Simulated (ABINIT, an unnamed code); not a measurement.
# TlI3 (Pm-3m): zone-centre phonons

Wanted: the vibrations of TlI3 (Pm-3m) at Γ, by two programs.

Main program and level: ABINIT 10.8.3; DFT LDA, scalar-relativistic, plane waves, HGH norm-conserving pseudopotentials.

The structure was built from a prototype and need not be the compound's stable phase.

### Step 1. Set-up

Symmetry: Pm-3m, No. 221, cubic system. Conventional cell: a = 5.881 Å, b = 5.881 Å, c = 5.881 Å, α = 90.00°, β = 90.00°, γ = 90.00°. Tl has 6 I at 2.94 Å nearest. I has 2 Tl at 2.94 Å nearest. Farther neighbours and most contacts between anions are not listed.

### Step 2. Relaxation

The harmonic expansion needs vanishing forces, and a free crystal bears no stress, so cell and atoms are brought to rest. Stress is more sensitive to the basis than forces are: the last 3 Ha under the cutoff are smoothed with ecutsm, and the cutoff is raised above that of the later runs.

The starting cell comes from a relaxation made beforehand in the unnamed code (LDA, PseudoDojo NC).

The input, relax.abi:

```
# relaxation
ionmov 2
optcell 2
dilatmx 1.08
ntime 40
tolmxf 1.0d-05
tolvrs 1.0d-14
prtwf 0
prtden 0
chksymtnons 0

# basis, mesh and filling
ecut 26.0
ecutsm 3.0
ixc 7
ngkpt 6 6 6
nshiftk 1
shiftk 0.0 0.0 0.0
istwfk *1
occopt 6
tsmear 0.01
nband 19
nstep 100
diemac 1000000.0
prtebands 0
prtgsr 0

# cell and atoms
acell 3*1.0 Angstrom
rprim 
    5.880652135 0.0 0.0
    0.0 5.880652135 0.0
    0.0 0.0 5.880652135
ntypat 2
znucl 81 53
natom 4
typat 1 2 2 2
xred 
    0.0 0.0 0.0
    0.5 0.0 0.0
    0.0 0.5 0.0
    0.0 0.0 0.5
pp_dirpath "./pseudo"
pseudos "Tl.hgh, I.hgh"
```

Run with:

```sh
> OMP_NUM_THREADS=1 mpirun -n 4 abinit relax.abi > relax.log
```

Numbers of over 12 decimals in the logs are rounded to 6 here.

relax.abo, the main output file:

```text
[banners, grids, parts of the stress and lines that vanish by symmetry left out]
- input  file    -> relax.abi
- output file    -> relax.abo
- root for input  files -> relaxi
[...]
Symmetries : space group Pm -3 m (#221); Bravais cP (primitive cubic)
[...]
mpw =       11056          nfft =      216000          nkpt =          20
[...]
== DATASET  1 ==================================================================
[...]
cutoff_energies: {ecut:  26.0, pawecutdg:  -1.0, }
[...]
Exchange-correlation functional for the present dataset will be:
  LDA: Perdew-Wang 92 LSD fit to Ceperley-Alder data - ixc=7
[...]
ETOT  1  -36.782936612552    -3.678E+01 5.661E-02 3.224E+02
 ETOT  2  -36.816045416539    -3.311E-02 5.607E-03 5.976E+01
 ETOT  3  -36.817035907555    -9.905E-04 1.853E-03 2.629E+01
 ETOT  4  -36.817690441521    -6.545E-04 1.418E-03 2.641E+00
 ETOT  5  -36.817728760294    -3.832E-05 1.433E-04 1.504E-01
[...]
At SCF step   13       vres2   =  3.20E-15 < tolvrs=  1.00E-14 =>converged.
[...]
sigma(1 1)=  3.29185135E-05  sigma(3 2)=  0.00000000E+00
  sigma(2 2)=  3.29185135E-05  sigma(3 1)=  0.00000000E+00
  sigma(3 3)=  3.29185135E-05  sigma(2 1)=  0.00000000E+00
[...]
convergence: {deltae:  1.585E-12, res2:  3.200E-15, residm:  1.304E-04, diffor: null, }
etotal    :  -3.68177299E+01
[...]
ETOT  1  -36.817842347636    -3.682E+01 6.897E-03 4.522E-01
[...]
At SCF step   11       vres2   =  5.00E-16 < tolvrs=  1.00E-14 =>converged.
[...]
sigma(1 1)=  3.12262795E-05  sigma(3 2)=  0.00000000E+00
  sigma(2 2)=  3.12262795E-05  sigma(3 1)=  0.00000000E+00
  sigma(3 3)=  3.12262795E-05  sigma(2 1)=  0.00000000E+00
[...]
convergence: {deltae: -1.044E-12, res2:  5.003E-16, residm:  1.656E-05, diffor: null, }
etotal    :  -3.68178602E+01
[...]
ETOT  1  -36.813832100073    -3.681E+01 1.016E+00 1.354E+02
[...]
At SCF step   12       vres2   =  3.63E-15 < tolvrs=  1.00E-14 =>converged.
[...]
sigma(1 1)= -3.71720330E-06  sigma(3 2)=  0.00000000E+00
  sigma(2 2)= -3.71720330E-06  sigma(3 1)=  0.00000000E+00
  sigma(3 3)= -3.71720330E-06  sigma(2 1)=  0.00000000E+00
[...]
convergence: {deltae:  1.300E-12, res2:  3.628E-15, residm:  3.591E-06, diffor: null, }
etotal    :  -3.68188864E+01
[...]
ETOT  1  -36.818840597360    -3.682E+01 5.391E-06 1.487E+00
[...]
At SCF step   11       vres2   =  7.90E-16 < tolvrs=  1.00E-14 =>converged.
[...]
sigma(1 1)=  3.34556491E-07  sigma(3 2)=  0.00000000E+00
  sigma(2 2)=  3.34556491E-07  sigma(3 1)=  0.00000000E+00
  sigma(3 3)=  3.34556491E-07  sigma(2 1)=  0.00000000E+00
[...]
convergence: {deltae:  1.101E-12, res2:  7.899E-16, residm:  1.432E-04, diffor: null, }
etotal    :  -3.68188980E+01
[...]
ETOT  1  -36.818897751683    -3.682E+01 1.573E-04 1.018E-02
[...]
ETOT  9  -36.818898143358     2.487E-13 9.630E-06 5.365E-14
 ETOT 10  -36.818898143359    -8.100E-13 1.436E-06 9.792E-16
 At SCF step   10       vres2   =  9.79E-16 < tolvrs=  1.00E-14 =>converged.
[...]
sigma(1 1)=  3.00968747E-09  sigma(3 2)=  0.00000000E+00
  sigma(2 2)=  3.00968747E-09  sigma(3 1)=  0.00000000E+00
  sigma(3 3)=  3.00968747E-09  sigma(2 1)=  0.00000000E+00
[...]
convergence: {deltae: -8.100E-13, res2:  9.792E-16, residm:  1.436E-06, diffor: null, }
etotal    :  -3.68188981E+01
[...]
At Broyd/MD step   5, gradients are converged :
[...]
sigma(1 1)=  3.00968747E-09  sigma(3 2)=  0.00000000E+00
  sigma(2 2)=  3.00968747E-09  sigma(3 1)=  0.00000000E+00
  sigma(3 3)=  3.00968747E-09  sigma(2 1)=  0.00000000E+00
[...]
- sigma(1 1)=  8.85480626E-05  sigma(3 2)=  0.00000000E+00
- sigma(2 2)=  8.85480626E-05  sigma(3 1)=  0.00000000E+00
- sigma(3 3)=  8.85480625E-05  sigma(2 1)=  0.00000000E+00
[...]
fcart     -0.0000000000E+00 -0.0000000000E+00 -0.0000000000E+00
           strten      3.0096874749E-09  3.0096874741E-09  3.0096874723E-09
================================================================================

[key lines of the parts left out:]
pressure_GPa:  -8.8548E-05
Total energy (etotal) [Ha]= -3.68188981433590E+01
```

Run time: 3.2 min. Hardware: 4 MPI ranks of Arm Neoverse V2, shared host.

Step by step:

| step | energy less that of the first step (eV) | largest force (eV/Å) | volume (Å³) |
| --- | --- | --- | --- |
| 1 | 0.0000 | 0.0000 | 203.37 |
| 2 | -0.0035 | 0.0000 | 202.76 |
| 3 | -0.0315 | 0.0000 | 192.45 |
| 4 | -0.0318 | 0.0000 | 193.48 |
| 5 | -0.0318 | 0.0000 | 193.40 |

| conventional cell, symmetrised | before | after | change |
| --- | --- | --- | --- |
| a (Å) | 5.881 | 5.783 | -1.7 % |
| b (Å) | 5.881 | 5.783 | -1.7 % |
| c (Å) | 5.881 | 5.783 | -1.7 % |
| volume (Å³/atom) | 50.84 | 48.35 | -4.9 % |

Final coordinates:

```xyz
4
Lattice="5.7830 0.0000 0.0000 0.0000 5.7830 0.0000 0.0000 0.0000 5.7830" Properties=species:S:1:pos:R:3 pbc="T T T"
Tl    0.0000    0.0000    0.0000
I     2.8915    0.0000    0.0000
I     0.0000    2.8915    0.0000
I     0.0000    0.0000    2.8915
```

Read from the output:

```
volume per atom   : 48.35 Å³
pressure          : -8.85e-5 GPa
gap on the k-mesh : 0 eV
```

The volume changes by -4.9 % from the cell with which this run began.

### Step 3. Self-consistent run for the response

The response is built on these wavefunctions, so the potential is converged far more tightly than an energy would need. Occupations are smeared.

The input, gs.abi:

```
# ground state
tolvrs 1.0d-16
prtden 1
prtwf 1

# basis, mesh and filling
ecut 20.0
ixc 7
ngkpt 6 6 6
nshiftk 1
shiftk 0.0 0.0 0.0
istwfk *1
occopt 6
tsmear 0.01
nband 19
nstep 100
diemac 1000000.0
prtebands 0
prtgsr 0

# cell and atoms
acell 3*1.0 Angstrom
rprim 
    5.782963249 0.0 0.0
    0.0 5.782963249 0.0
    0.0 0.0 5.782963249
ntypat 2
znucl 81 53
natom 4
typat 1 2 2 2
xred 
    0.0 0.0 0.0
    0.5 0.0 0.0
    0.0 0.5 0.0
    0.0 0.0 0.5
pp_dirpath "./pseudo"
pseudos "Tl.hgh, I.hgh"
```

Run with:

```sh
> OMP_NUM_THREADS=1 mpirun -n 4 abinit gs.abi > gs.log
```

gs.abo, the main output file:

```text
[banners, grids, parts of the stress and lines that vanish by symmetry left out]
- input  file    -> gs.abi
- output file    -> gs.abo
- root for input  files -> gsi
[...]
Symmetries : space group Pm -3 m (#221); Bravais cP (primitive cubic)
[...]
mpw =        5632          nfft =      110592          nkpt =          20
[...]
== DATASET  1 ==================================================================
[...]
cutoff_energies: {ecut:  20.0, pawecutdg:  -1.0, }
[...]
Exchange-correlation functional for the present dataset will be:
  LDA: Perdew-Wang 92 LSD fit to Ceperley-Alder data - ixc=7
[...]
ETOT  1  -36.780202902962    -3.678E+01 2.740E-02 1.783E+02
 ETOT  2  -36.815834618363    -3.563E-02 7.016E-03 3.094E+01
 ETOT  3  -36.816867092089    -1.032E-03 4.200E-03 1.341E+01
 ETOT  4  -36.817516111865    -6.490E-04 2.180E-03 1.267E+00
 ETOT  5  -36.817552101529    -3.599E-05 8.673E-04 6.406E-02
[...]
ETOT 13  -36.817553118778     4.974E-14 3.529E-06 4.290E-16
 ETOT 14  -36.817553118779    -4.974E-13 7.760E-06 1.115E-17
 At SCF step   14       vres2   =  1.12E-17 < tolvrs=  1.00E-16 =>converged.
[...]
sigma(1 1)=  5.06191061E-06  sigma(3 2)=  0.00000000E+00
  sigma(2 2)=  5.06191061E-06  sigma(3 1)=  0.00000000E+00
  sigma(3 3)=  5.06191061E-06  sigma(2 1)=  0.00000000E+00
[...]
convergence: {deltae: -4.974E-13, res2:  1.115E-17, residm:  7.760E-06, diffor: null, }
etotal    :  -3.68175531E+01
[...]
sigma(1 1)=  5.06191061E-06  sigma(3 2)=  0.00000000E+00
  sigma(2 2)=  5.06191061E-06  sigma(3 1)=  0.00000000E+00
  sigma(3 3)=  5.06191061E-06  sigma(2 1)=  0.00000000E+00
[...]
- sigma(1 1)=  1.48926552E-01  sigma(3 2)=  0.00000000E+00
- sigma(2 2)=  1.48926552E-01  sigma(3 1)=  0.00000000E+00
- sigma(3 3)=  1.48926552E-01  sigma(2 1)=  0.00000000E+00
[...]
fcart     -0.0000000000E+00 -0.0000000000E+00 -0.0000000000E+00
           strten      5.0619106145E-06  5.0619106145E-06  5.0619106145E-06
================================================================================

[key lines of the parts left out:]
pressure_GPa:  -1.4893E-01
```

The job ended after 22 s (4 MPI ranks; 86 s of CPU time).

Numbers from this step:

| Item | Value |
| --- | --- |
| pressure | -0.1489 GPa |

The cell stands at -0.15 GPa: the relaxation ran with a smoothed and higher cutoff, and the difference is a stress of the finite basis.

(Continued in part 2 of 3.)

[Host names and launcher messages were left out of these logs when they were recorded.]

[Logs are printed without paths, hosts, clocks, repeated set-up lines and the standing remarks that a program may print on its own settings, such as how far it seeks lower states.]

[Hosts, paths, dates, database ids (printed as entryN), source tags and the programs' standing remarks are cut or masked in the printed files.]
